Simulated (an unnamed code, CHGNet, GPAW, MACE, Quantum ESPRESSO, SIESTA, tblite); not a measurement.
## Random packing of 71HfO2-29Hf3N4 (mol %) (71 atoms) in other programs, against a plane-wave reference

Aim: run random packing of 71HfO2-29Hf3N4 (mol %) (71 atoms) in several programs and set results side by side. A plane-wave run serves as the reference.

Method: Kohn-Sham DFT, PBE, SSSP efficiency 1.3.0 pseudopotentials, plane waves, in Quantum ESPRESSO 7.5.

## 1. Starting point

The cell holds 71 atoms: 27 Hf, 24 O and 20 N. Cell: a = 9.912 Å, b = 9.912 Å, c = 9.912 Å, α = 90.0°, β = 90.0°, γ = 90.0°. 71 atoms (27 Hf, 24 O, 20 N) packed at random in a cube at 9.35 g/cm³ and pushed apart as soft spheres, cations and anions kept from their own kind; a start for melting by ab initio MD, not an equilibrated structure. Then every atom was moved at random, 0.02 Å r.m.s. a Cartesian component.

## 2. Plane-wave reference

The input, pw.in:

```
&control
  calculation = 'scf'
  pseudo_dir = './pseudo'
  outdir = './tmp'
  disk_io = 'none'
  tprnfor = .true.
  tstress = .true.
/
&system
  ibrav = 0
  nat = 71
  ntyp = 3
  ecutwfc = 60
  ecutrho = 480
  nosym = .true.
  occupations = 'smearing'
  smearing = 'fd'
  degauss = 0.003675
/
&electrons
  conv_thr = 3.5e-07
  electron_maxstep = 100
  mixing_beta = 0.4
  mixing_mode = 'plain'
  diagonalization = 'david'
/
ATOMIC_SPECIES
Hf 178.490 Hf.upf
O 15.999 O.upf
N 14.007 N.upf
CELL_PARAMETERS angstrom
9.91160 0.00000 0.00000
0.00000 9.91160 0.00000
0.00000 0.00000 9.91160
ATOMIC_POSITIONS crystal
Hf 0.40314 0.28470 0.31273
Hf 0.32105 0.97520 0.08158
Hf 0.33845 0.04108 0.73061
Hf 0.58249 0.64261 0.72159
Hf 0.82142 0.77241 0.10612
Hf 0.33026 0.56999 0.78234
Hf 0.88899 0.72500 0.68804
Hf 0.90845 0.29089 0.33127
Hf 0.49747 0.00422 0.49102
Hf 0.76189 0.24676 0.65189
Hf 0.92491 0.99186 0.73945
Hf 0.50916 0.58053 0.25299
[... 55 atom lines left out ...]
N 0.02008 0.47648 0.87164
N 0.99808 0.53367 0.57582
N 0.95374 0.14076 0.54848
N 0.69317 0.88721 0.34962
K_POINTS gamma
```

Launch:

```bash
$ OMP_NUM_THREADS=1 mpirun -np 4 pw.x -in pw.in > output.txt
```

Log:

```text
Program PWSCF
     gamma-point specific algorithms are used
     one sub-group per band group will be used
     scalapack distributed-memory algorithm (size of sub-group:  2*  2 procs)
     Parallelization info
     sticks:   dense  smooth     PW     G-vecs:    dense   smooth      PW
     Min        3356    1677    420               291711   103104   12906
     Max        3361    1682    422               291712   103106   12908
     Sum       13429    6721   1685              1166847   412421   51627
     bravais-lattice index     =            0
     lattice parameter (alat)  =      18.7302  a.u.
     unit-cell volume          =    6570.9461 (a.u.)^3
     number of atoms/cell      =           71
     number of atomic types    =            3
[... lines left out ...]
     scf convergence threshold =      3.5E-07
[... lines left out ...]
     number of k points=     1  Fermi-Dirac smearing, width (Ry)=  0.0037
[... lines left out ...]
     total energy              =   -4429.68228150 Ry
[... lines left out ...]
     total energy              =   -4417.85785665 Ry
[... lines left out ...]
     total energy              =   -4436.09089747 Ry
[... lines left out ...]
     c_bands:  2 eigenvalues not converged
[... lines left out ...]
     total energy              =   -4445.80113664 Ry
[... lines left out ...]
     total energy              =   -4445.80113667 Ry
[... lines left out ...]
   -51.6203 -51.5940 -51.5280 -51.5070 -51.4578 -51.4547 -51.4276 -51.4013
   -51.3529 -51.3362 -51.3043 -51.2981 -51.1643 -51.0904 -51.0744 -51.0185
[...]
12.6224  12.6277  12.7212  12.8007  12.8597  12.8774  12.9621  13.0465
    13.0798  13.1009  13.2379  13.2414  13.2905  13.3484  13.4335  13.4389
    13.5593  13.6111  13.6610  13.7613  13.7711
     the Fermi energy is    10.9882 ev
!    total energy              =   -4445.80113647 Ry
     estimated scf accuracy    <       0.00000027 Ry
     smearing contrib. (-TS)   =      -0.02876835 Ry
     internal energy E=F+TS    =   -4445.77236812 Ry
     The total energy is F=E-TS. E is the sum of the following terms:
     one-electron contribution =    -809.42049966 Ry
     hartree contribution      =     667.92853052 Ry
     xc contribution           =   -1047.24525214 Ry
     ewald contribution        =   -3028.07156354 Ry
     one-center paw contrib.   =    -228.96358329 Ry
     convergence has been achieved in  46 iterations
     Forces acting on atoms (cartesian axes, Ry/au):
     atom    1 type  1   force =    -0.00885989    0.08685319    0.03262139
     atom    2 type  1   force =    -0.14636472   -0.07997637    0.05608329
     atom    3 type  1   force =     0.12356888    0.00117436    0.13049373
[...]
atom   70 type  3   force =    -0.07939440    0.01814127   -0.02962349
     atom   71 type  3   force =    -0.08357004    0.06267859   -0.08631739
     Total force =     1.325745     Total SCF correction =     0.002199
     Computing stress (Cartesian axis) and pressure
          total   stress  (Ry/bohr**3)                   (kbar)     P=     -128.96
  -0.00089185  -0.00020607  -0.00035688         -131.20      -30.31      -52.50
  -0.00020607  -0.00062736   0.00008351          -30.31      -92.29       12.29
  -0.00035688   0.00008351  -0.00111084          -52.50       12.29     -163.41
     Message from routine punch:
     Nothing written, as per user request (disk_io='none')
```

Wall time 7.6 min (4 MPI ranks of Arm Neoverse V1, shared host); peak memory 2.5 GiB; 30 min of CPU time.

Banners, paths, timers and routine set-up lines are dropped from the logs unmarked, and long logs keep their key lines alone; longer cuts are marked.

Numbers from this run:

```
r.m.s. force component : 2.336 eV/Å
longest force          : 8.896 eV/Å
pressure               : -12.9 GPa
```

## 3. What was run beside it

The programs:
- CHGNet: machine-learned potential, published weights.
- GPAW 26.7.0: PAW with atomic orbitals (LCAO), plane waves or a real-space grid of spacing h.
- MACE: machine-learned potential, published weights.
- SIESTA 5.4.2: numerical atomic orbitals, whose automatically made sets are far from complete, with PseudoDojo norm-conserving potentials that we converted to its format (checked against plane waves on the same files for H, C, O, Si, Ge and Ca alone); labels give functional, basis size, energy shift and mesh cutoff.
- tblite 0.8.0: extended tight binding, driven from Python.

All use the same cell and atoms; the electronic-structure runs use the same k-mesh, and an electronic temperature of 580 K (0.05 eV) where levels are smeared.

Differences are against the plane-wave reference, forces as r.m.s. over components; share is that over the reference's r.m.s. force, slope the least-squares factor from reference forces to these. Total energies of different programs have different zeros and aren't compared.

```
                                                 run  Δ force, r.m.s. (meV/Å)  share (%)  slope  Δ pressure (GPa)  cores  CPU time  memory (GiB)
                                           reference                        -          -      -                 -      4    30 min           2.5
                              CHGNet 0.3.0 potential                      643       27.5  1.091             -5.26      1         -             -
                        GPAW PBE, plane waves 600 eV                     19.7      0.845  1.005             -4.53      2         -             -
                         MACE MP-0b2 small potential                      635       27.2  1.014             0.940      1         -             -
                         MACE MPA-0 medium potential                      429       18.4  0.953             -1.00      1         -             -
SIESTA PBE, DZP, shift 0.01 Ry, mesh 150 Ry (coarse)                     91.2       3.90  0.984             -1.23      2         -             -
         SIESTA PBE, DZP, shift 0.01 Ry, mesh 500 Ry                     89.7       3.84  0.983             -1.22      2         -             -
 SIESTA PBE, SZ, shift 0.01 Ry, mesh 500 Ry (coarse)                      353       15.1  0.880             -9.55      1         -             -
                                     tblite GFN1-xTB                     1224       52.4  1.173              37.9      1         -             -
```

Rows marked coarse were listed beforehand as settings not expected to be converged; some can still land near the reference.

CPU time is summed over cores on a shared host, where runs went side by side, so it is rough. Memory under MPI is the largest rank's times the ranks.

Runs without a result: GPAW PBE, LCAO dzp, h 0.18 Å (cut off at its time limit); GPAW PBE, LCAO sz(dzp), h 0.18 Å (cut off at its time limit); GPAW PBE, LCAO dzp, h 0.22 Å (cut off at its time limit).

Within one program, basis, potentials and functional, energies share a zero. Each run against its twin at the usual cutoff or grid and solver:

```
                                        run                             twin  Δ energy (meV/atom)  Δ force, r.m.s. (meV/Å)
SIESTA PBE, DZP, shift 0.01 Ry, mesh 150 Ry  DZP, shift 0.01 Ry, mesh 500 Ry                 1.01                     15.3
```

## 4. Outcome

* reference r.m.s. force component: 2.34 eV/Å
* nearest in forces: GPAW PBE, plane waves 600 eV, 0.85 %
* farthest in forces: tblite GFN1-xTB, 52 %

**Reading.** PBE on plane waves or a grid with other potentials, cutoffs or grids, coarse settings apart, differs from the reference by 0.85 % (GPAW PBE, plane waves 600 eV) of the r.m.s. force; this holds the reference's own error, so differences of a few per cent don't tell which side is nearer the exact PBE result. The PBE run in local orbitals, coarse settings apart, differs by 3.8 % (SIESTA PBE, DZP, shift 0.01 Ry, mesh 500 Ry); basis, grid and potentials can all enter. Tight binding differs by 52 % (tblite GFN1-xTB); it is another model, with fitted parameters of its own, and the xTB methods hold dispersion. Machine-learned potentials differ by 18 % (MACE MPA-0 medium potential) to 28 % (CHGNet 0.3.0 potential); they were trained on other programs' data. Runs with settings chosen to be coarse differ by 3.9 % (SIESTA PBE, DZP, shift 0.01 Ry, mesh 150 Ry) to 15 % (SIESTA PBE, SZ, shift 0.01 Ry, mesh 500 Ry), their programs' other errors included. SIESTA PBE, SZ, shift 0.01 Ry, mesh 500 Ry softens the forces by a factor of 0.88 while following their directions (correlation 0.995); the slopes of the 3 SIESTA runs lie between 0.88 and 0.98. In pressure, SIESTA PBE, SZ, shift 0.01 Ry, mesh 500 Ry misses by -9.6 GPa, at the same functional. In the reference: levels near the Fermi energy are neither full nor empty under the smearing, so no gap is quoted. Periodic xTB results under one method name differ between programs and library versions. The reference's pressure holds the uncorrected Pulay stress of its 60 Ry basis, so small pressure differences, and their order, may be the reference's own error. Machine-learned potentials mimic data converged in k, so the reference's own k-point error enters their differences. The reference's stress is far from hydrostatic: its diagonal is -13.1, -9.2, -16.3 GPa, compression counted positive. The reference's pressure of -13 GPa belongs to a cell and atoms that aren't relaxed at this level. The electronic-structure runs sample only Γ, in a cell whose shortest periodic width is 10 Å, which is coarse for a cell with partly filled levels. Spin–orbit coupling is left out, which matters for the levels of the heavy elements.

[Also dropped from logs without a mark: logging warnings of Python, and SIESTA's first energy breakdown and zero terms.]

[Logs are printed without paths, hosts, clocks, repeated set-up lines and the standing remarks that a program may print on its own settings, such as how far it seeks lower states.]

[Hosts, paths, dates, database ids (printed as entryN), source tags and the programs' standing remarks are cut or masked in the printed files.]
